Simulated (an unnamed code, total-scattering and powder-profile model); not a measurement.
# The PDF of Si2Pb

Space group Cmcm (no. 63), a = 3.4583 Å, b = 20.4582 Å, c = 3.6451 Å.

```
site  atom    x       y    z
  4c    Pb    0  0.8779  3/4
  4c    Si    0  0.5361  3/4
  4c    Si  1/2  0.7470  3/4
```

The structure is made up (other elements in a known structure type) and was relaxed with DFT (PBEsol) in that symmetry; it need not be stable.

G(r) = 4πr[ρ(r) − ρ₀] is calculated in real space: each pair gives a Gaussian of variance (Ui + Uj)(1 − δ₂/r² + Qbroad²r²) and weight bi bj/⟨b⟩², damped by exp(−(Qdamp r)²/2) and cut at Qmax. Settings: neutron weights, Uiso Pb 0.0035, Si 0.0063 Å², Qmax 30 Å⁻¹, Qdamp 0.017 Å⁻¹, Qbroad 0.017 Å⁻¹, δ₂ 2.5 Å², r up to 10.0 Å.

Predict G(r) up to 10 Å.

| maximum (Å) | G (Å⁻²) | heaviest pairs near it |
| --- | --- | --- |
| 2.49 | -0.2 | Si–Si 2.345 to 2.515 Å, 3 per Si on average |
| 3.11 | 5.7 | Pb–Si 3.067 to 3.189 Å, 8 per Pb on average |
| 3.64 | 2.9 | Pb–Pb 3.645 Å, 2 per Pb on average; Pb–Si 3.668 Å, 2 per Pb on average; Si–Si 3.645 Å, 2 per Si on average |
| 4.16 | -1.8 | Si–Si 4.178 Å, 2 per Si on average |

Weights bi bj/⟨b⟩² an atom pair: Pb–Pb 2.54, Pb–Si 1.12, Si–Si 0.49.

Maxima of clear prominence from the shortest distance on, r in Å (G in Å⁻²): 2.49 (-0.2), 3.11 (5.7), 3.64 (2.9), 4.16 (-1.8), 4.74 (1.6), 5.03 (2.5), 5.83 (4.5), 6.33 (-0.3), 6.93 (2.2), 7.79 (4.9), 8.09 (3.4), 8.68 (-0.9), 9.43 (1.4).

Run time: 63 s on 4 threads of Arm Neoverse V2, shared host (unnamed code, cell relaxation, PBEsol, Si2Pb, 6 atoms, k-mesh 7×7×7, cutoff 420 eV).

[Logs are printed without paths, hosts, clocks, repeated set-up lines and the standing remarks that a program may print on its own settings, such as how far it seeks lower states.]

[A formula made up here can match a known compound.]
